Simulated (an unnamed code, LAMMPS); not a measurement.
# A ladder of settings on Zn2+ BF4- in dimethoxyethane and tetrahydrofuran at 360 K (85 atoms), part 2 of 4

Aim: see how far forces, energy, pressure and gap of Zn2+ BF4- in dimethoxyethane and tetrahydrofuran at 360 K (85 atoms) move when the settings change, and what each change costs. A setting counts as converged where the r.m.s. difference of forces stays under 1 % of the r.m.s. force.

unnamed code; Kohn-Sham DFT, PBE+D3(BJ), PAW (set soft_2), plane waves.

The cell: 20 C, 8 O, 46 H, 2 B, 8 F and 1 Zn. The network of contacts between molecules at the start is that of the classical potential that made the cell. The density was typed from a rule of thumb and may lie off the real one at this temperature. Only the Γ point is sampled, in a cell whose shortest periodic width is 10 Å.

So far. Step 3 (Plane-wave single point): The r.m.s. force component of 1.2 eV/Å and the pressure of 4.7 GPa set the scale for the differences below.

### Step 4. Functional BLYP+D3(BJ)

BLYP pairs Becke exchange with LYP correlation, a common choice for molecules and liquids; it tends to underbind solids. Besides, the parameters of the dispersion term change with the functional.

This step: Kohn-Sham DFT, BLYP+D3(BJ), PAW (set soft_2), plane waves (unnamed code).

input.yaml reads:

```yaml
crystal:
  lattice:
    - [9.70304, 0.0, 0.0]
    - [0.0, 9.70304, 0.0]
    - [0.0, 0.0, 9.70304]
  atoms:
    [... the 85 atom lines of step 3 ...]
kpoints:
  mp_grid: { grid: [1, 1, 1] }
hamiltonian:
  xc: blyp
  dispersion: d3bj
scf:
  occupations: { method: fixed }
output:
  forces: true
  stress: true
  populations: true
  dos:
    method: { smearing: { sigma: 0.08 } }
    de: 0.1
    projected: { site_lists: { B: [B], C: [C], F: [F], H: [H], O: [O] } }
  eigenvalues: true
```

Command:

```console
$ dft run input.yaml --threads 4 --pin off --max-ram 8192MiB --backend cpu --events-out ev --progress --plain --runs-dir out
```

Log:

```text
[...]
Crystal: 85 atoms, lattice volume = 913.531 Å³
Basis set: ecut = 420 eV, 17845 PW (Γ), exchange–correlation on 144×144×144 points (8 copies of the dense FFT grid, shifted against one another)
Bands: 209, of which v1, the nominal top of the filled ones, is band 124 counted from 1 (123 counted from 0)
Symmetry: 1 space group operations
[...]
k-points: 1
[...]
SCF iter   1: F=—  HF=-20458.366869 eV  |F-HF|=—  |Δ(HF+E_count)|=         —  Δρ=1.17e-2  dr2=9.46e-1  ethr=1.77e-3  ⟨swp⟩=5.0  Hψ=718  notcnv=0  defer=83
[...]
SCF iter   9: F=—  HF=-20458.058368 eV  |F-HF|=—  |Δ(HF+E_count)|=   1.55e-6  Δρ=5.27e-6  dr2=3.05e-7  ethr=1.01e-9  ⟨swp⟩=2.0  Hψ=246  notcnv=0  defer=83
SCF iter  10: F=-20458.058369 eV  HF=-20458.058369 eV  |F-HF|=3.58e-8  |Δ(HF+E_count)|=   4.61e-7  Δρ=2.24e-6  dr2=4.55e-8  ethr=4.03e-11  ⟨swp⟩=18.0  Hψ=1575  notcnv=0
SCF 1 converged in 10 iterations: F = -20458.058369 eV  dr2 = 4.55e-8
[...]
SCF converged after 10 iterations
Free energy (F): -20458.058369 eV
[...]
Internal energy: -20458.058369 eV  (E = F + TS)
E sigma→0 (E₀):  -20458.058369 eV
Fermi energy:    -0.466013 eV
[...]
Σ components = -20458.058369   (vs F -20458.058369, Δ=0.00e0)
--- Forces (eV/Å), atoms counted from 1 ---
  atom   1  C      1.89018706     0.30881942    -3.14500834
  atom   2  O     -2.09844650    -3.03235402     3.25136552
  atom   3  C     -1.44009474    -0.49454845    -1.27544048
  atom   4  C      2.60348226     0.46471141     2.37504426
[...]
atom  85  Zn     2.97993689     1.48622248     0.31270879
  max |Σ_I F_I| component: 1.13e-4 eV/Å
--- Stress (GPa, compression-positive) ---
        5.893573      -1.290071       1.333894
       -1.290074       4.582401       1.396418
        1.333892       1.396412       4.510100
  P = ⅓ Tr σ = 4.9954 GPa (49.954 kbar)
--- Band table (eV) ---
[...]
--- Löwdin populations: 85 sites ---
  site symbol       q [e]
     0      C      4.2462
     1      O      6.4080
     2      C      4.0559
[...]
84     Zn     10.4161
  spilling = 0.012205 (of n_electrons = 248.000000)
```

It took 7.8 s on 4 threads of Arm Neoverse V2, shared host; peak memory 1 GiB; 29 s of CPU time.

Forces differ from the reference by 141 meV/Å r.m.s., 12 % of their size; the pressure by +0.32 GPa and the gap by +0.089 eV.

### Step 5. Norm-conserving potentials (1320 eV)

The potentials are swapped, which tests an error that a higher cutoff doesn't remove. The valence count goes from 248 to 256 electrons, so the frozen core changes too. Besides, the cutoff goes from 420 to 1320 eV.

This step: Kohn-Sham DFT, PBE+D3(BJ), norm-conserving pseudopotentials, plane waves (unnamed code).

input.yaml, as its differences from that of step 4:

```diff
@@ -10,4 +10,5 @@
 hamiltonian:
-  xc: blyp
+  xc: pbe
   dispersion: d3bj
+  pseudopotentials: { kind: nc }
 scf:
@@ -17,3 +18,3 @@
   stress: true
-  populations: true
+  populations: intrinsic
   dos:
```

Log:

```text
[...]
Crystal: 85 atoms, lattice volume = 913.531 Å³
Basis set: ecut = 1320 eV, 99705 PW (Γ), exchange–correlation on 240×240×240 points (8 copies of the dense FFT grid, shifted against one another)
Bands: 213, of which v1, the nominal top of the filled ones, is band 128 counted from 1 (127 counted from 0)
Symmetry: 1 space group operations
[...]
k-points: 1
[...]
SCF iter   1: F=—  HF=-19146.973317 eV  |F-HF|=—  |Δ(HF+E_count)|=         —  Δρ=2.24e-1  dr2=8.23e2  ethr=3.10e-3  ⟨swp⟩=6.0  Hψ=912  notcnv=0  defer=79
[...]
SCF iter  13: F=—  HF=-19049.675900 eV  |F-HF|=—  |Δ(HF+E_count)|=   3.32e-7  Δρ=7.41e-6  dr2=3.83e-7  ethr=8.25e-10  ⟨swp⟩=3.0  Hψ=257  notcnv=0  defer=83
SCF iter  14: F=-19049.675900 eV  HF=-19049.675900 eV  |F-HF|=5.37e-9  |Δ(HF+E_count)|=   6.28e-8  Δρ=1.48e-6  dr2=1.76e-8  ethr=3.91e-11  ⟨swp⟩=26.0  Hψ=2707  notcnv=0
SCF 1 converged in 14 iterations: F = -19049.675900 eV  dr2 = 1.76e-8
SCF converged after 14 iterations
Free energy (F): -19049.675900 eV
[...]
Internal energy: -19049.675900 eV  (E = F + TS)
E sigma→0 (E₀):  -19049.675900 eV
Fermi energy:    -0.542356 eV
[...]
Σ components = -19049.675900   (vs F -19049.675900, Δ=0.00e0)
--- Forces (eV/Å), atoms counted from 1 ---
  atom   1  C      1.70664651     0.70198180    -3.30203390
  atom   2  O     -2.13781252    -2.97883680     3.27133205
  atom   3  C     -1.06068988    -0.37223362    -1.42395714
  atom   4  C      2.90002622     0.31007962     2.06366314
[...]
atom  85  Zn     2.88030755     1.44331347     0.30363536
  max |Σ_I F_I| component: 6.10e-5 eV/Å
--- Stress (GPa, compression-positive) ---
        5.409685      -1.406448       1.403422
       -1.406448       4.219111       1.514338
        1.403422       1.514338       4.319069
  P = ⅓ Tr σ = 4.6493 GPa (46.493 kbar)
--- Band table (eV) ---
[...]
--- intrinsic populations: 85 sites ---
  site symbol       q [e]
     0      C      4.3312
     1      O      6.4484
     2      C      4.1206
[...]
84     Zn     18.4413
  spilling = 0.000000 (of n_electrons = 256.000000)
```

It took 45 s on 4 threads; peak memory 3.4 GiB; 2.9 min of CPU time.

Forces differ from the reference by 11 meV/Å r.m.s., 0.92 % of their size; the pressure by -0.023 GPa. It took 45 s and 14 cycles; the reference's time can't be set against it, since the two runs asked for unlike analyses.

### Step 6. Accuracy high

The program's preset is set to high. The cutoff stays at 420 eV, so this doesn't test the plane-wave basis.

This step: Kohn-Sham DFT, PBE+D3(BJ), PAW (set soft_2), plane waves (unnamed code).

input.yaml, as its differences from that of step 5:

```diff
@@ -12,3 +12,2 @@
   dispersion: d3bj
-  pseudopotentials: { kind: nc }
 scf:
@@ -18,3 +17,3 @@
   stress: true
-  populations: intrinsic
+  populations: true
   dos:
@@ -24 +23,2 @@
   eigenvalues: true
+accuracy: high
```

Log:

```text
[...]
Crystal: 85 atoms, lattice volume = 913.531 Å³
Basis set: ecut = 420 eV, 17845 PW (Γ), exchange–correlation on 150×150×150 points (8 copies of the dense FFT grid, shifted against one another)
Bands: 209, of which v1, the nominal top of the filled ones, is band 124 counted from 1 (123 counted from 0)
Symmetry: 1 space group operations
[...]
k-points: 1
[...]
SCF iter   1: F=—  HF=-20393.123499 eV  |F-HF|=—  |Δ(HF+E_count)|=         —  Δρ=5.79e-3  dr2=4.52e-1  ethr=1.77e-3  ⟨swp⟩=5.0  Hψ=728  notcnv=0  defer=83
[...]
SCF iter  11: F=—  HF=-20393.002394 eV  |F-HF|=—  |Δ(HF+E_count)|=   5.76e-9  Δρ=7.64e-7  dr2=4.62e-9  ethr=9.59e-12  ⟨swp⟩=2.0  Hψ=245  notcnv=0
SCF iter  12: F=-20393.002394 eV  HF=-20393.002394 eV  |F-HF|=6.91e-11  |Δ(HF+E_count)|=  2.91e-11  Δρ=2.53e-7  dr2=4.93e-10  ethr=1.00e-12  ⟨swp⟩=4.0  Hψ=847  notcnv=0
SCF 1 converged in 12 iterations: F = -20393.002394 eV  dr2 = 4.93e-10
[...]
SCF converged after 12 iterations
Free energy (F): -20393.002394 eV
[...]
Internal energy: -20393.002394 eV  (E = F + TS)
E sigma→0 (E₀):  -20393.002394 eV
Fermi energy:    -0.607827 eV
[...]
Σ components = -20393.002394   (vs F -20393.002394, Δ=0.00e0)
--- Forces (eV/Å), atoms counted from 1 ---
  atom   1  C      1.68801778     0.73318899    -3.31358364
  atom   2  O     -2.14930184    -2.98453417     3.27500570
  atom   3  C     -1.03427517    -0.37390679    -1.42317173
  atom   4  C      2.91614514     0.31081958     2.03655529
[...]
atom  85  Zn     2.87623716     1.44086589     0.29865004
  max |Σ_I F_I| component: 7.30e-6 eV/Å
--- Stress (GPa, compression-positive) ---
        5.424690      -1.404285       1.400012
       -1.404284       4.236884       1.522783
        1.400013       1.522787       4.354308
  P = ⅓ Tr σ = 4.6720 GPa (46.720 kbar)
--- Band table (eV) ---
[...]
--- Löwdin populations: 85 sites ---
  site symbol       q [e]
     0      C      4.2704
     1      O      6.3985
     2      C      4.0755
[...]
84     Zn     10.4174
  spilling = 0.011932 (of n_electrons = 248.000000)
```

Run time: 8.9 s. Hardware: 4 threads; peak memory 1 GiB; 33 s of CPU time.

Forces differ from the reference by 0.01 meV/Å r.m.s., 9.0e-4 % of their size, well within a tolerance of 1 %.

### Step 7. Functional LDA (no dispersion)

LDA has no gradient correction and tends to overbind. Besides, the dispersion term is dropped.

This step: Kohn-Sham DFT, LDA, PAW (set soft_2), plane waves (unnamed code).

input.yaml, the sections that differ from step 6:

```yaml
hamiltonian:
  xc: lda
output:
  forces: true
  stress: true
  populations: true
  dos:
    method: { smearing: { sigma: 0.15 } }
    de: 0.1
    projected: { site_lists: { B: [B], C: [C], F: [F], H: [H], O: [O] } }
  eigenvalues: true
# crystal, kpoints, scf: as in step 6
# accuracy: removed
```

Log:

```text
[...]
Crystal: 85 atoms, lattice volume = 913.531 Å³
Basis set: ecut = 420 eV, 17845 PW (Γ)
Bands: 209, of which v1, the nominal top of the filled ones, is band 124 counted from 1 (123 counted from 0)
Symmetry: 1 space group operations
[...]
k-points: 1
[...]
SCF iter   1: F=—  HF=-19916.453614 eV  |F-HF|=—  |Δ(HF+E_count)|=         —  Δρ=1.11e-2  dr2=9.42e-1  ethr=1.77e-3  ⟨swp⟩=5.0  Hψ=725  notcnv=0  defer=83
[...]
SCF iter   9: F=—  HF=-19916.130211 eV  |F-HF|=—  |Δ(HF+E_count)|=   1.78e-6  Δρ=5.00e-6  dr2=2.88e-7  ethr=1.72e-9  ⟨swp⟩=2.0  Hψ=245  notcnv=0  defer=83
SCF iter  10: F=-19916.130212 eV  HF=-19916.130212 eV  |F-HF|=4.63e-8  |Δ(HF+E_count)|=   5.01e-7  Δρ=2.16e-6  dr2=4.92e-8  ethr=4.03e-11  ⟨swp⟩=18.0  Hψ=1543  notcnv=0
SCF 1 converged in 10 iterations: F = -19916.130212 eV  dr2 = 4.92e-8
[...]
SCF converged after 10 iterations
Free energy (F): -19916.130212 eV
[...]
Internal energy: -19916.130212 eV  (E = F + TS)
E sigma→0 (E₀):  -19916.130212 eV
Fermi energy:    -0.790506 eV
[...]
Σ components = -19916.130212   (vs F -19916.130212, Δ=0.00e0)
--- Forces (eV/Å), atoms counted from 1 ---
  atom   1  C      1.42210530     1.49688226    -3.65858116
  atom   2  O     -2.19529648    -2.79631813     3.35381108
  atom   3  C     -0.39175429     0.00254092    -1.80613352
  atom   4  C      3.52054951    -0.07336087     1.56018890
[...]
atom  85  Zn     2.58506809     1.24945340     0.26863580
  max |Σ_I F_I| component: 1.69e-4 eV/Å
--- Stress (GPa, compression-positive) ---
        2.715865      -1.688344       1.593214
       -1.688344       2.041145       1.747902
        1.593214       1.747902       2.212937
  P = ⅓ Tr σ = 2.3233 GPa (23.233 kbar)
--- Band table (eV) ---
[...]
--- Löwdin populations: 85 sites ---
  site symbol       q [e]
     0      C      4.3080
     1      O      6.3877
     2      C      4.1005
[...]
84     Zn     10.4376
  spilling = 0.011075 (of n_electrons = 248.000000)
```

It took 6.9 s on 4 threads; peak memory 0.92 GiB; 25 s of CPU time.

Keys that differ from the reference: hamiltonian.dispersion removed and hamiltonian.xc = "lda".

Forces differ from the reference by 278 meV/Å r.m.s., 24 % of their size; the pressure by -2.3 GPa and the gap by -0.24 eV.

### Step 8. A changed input

A doubtful change is made on purpose, to see how the program answers.

This step: Kohn-Sham DFT, PBE+D3(BJ), PAW (set soft_2), localised support functions (low) (unnamed code).

input.yaml, the sections that differ from step 7:

```yaml
hamiltonian:
  xc: pbe
  dispersion: d3bj
scf:
  occupations: { method: fixed }
  eigensolver: { kind: { support_functions: { accuracy: low, radius: "4 eV" } } }
  max_iter: 100
output:
  forces: true
# crystal, kpoints: as in step 7
```

Log:

```text
Error: YAML parse error: error: line 99 column 70: expected [length], got [energy] (`eV`)
   --> <input>:99:66
    |
 97 | …
 98 | …upations: { method: fixed }
 99 | …ensolver: { kind: { support_functions: { accuracy: low, radius: "4 eV" } } }
    |                                                                  ^ expected [length], got [energy] (`eV`)
100 | …_iter: 100
101 | …t:
    |
```

The job ended after 0.02 s (4 threads; peak memory 0.022 GiB).

The run ended with an error.

The program's message: “Error: YAML parse error: error: line 99 column 70: expected [length], got [energy] (`eV`)”

The fault in the input: a radius in the wrong unit (support_functions.accuracy = "low" and support_functions.radius = "4 eV"). The fix is to give the radius as a length.

(Continued in part 3 of 4.)

[Logs are printed without paths, hosts, clocks, repeated set-up lines and the standing remarks that a program may print on its own settings, such as how far it seeks lower states.]

[Hosts, paths, dates, database ids (printed as entryN), source tags and the programs' standing remarks are cut or masked in the printed files.]
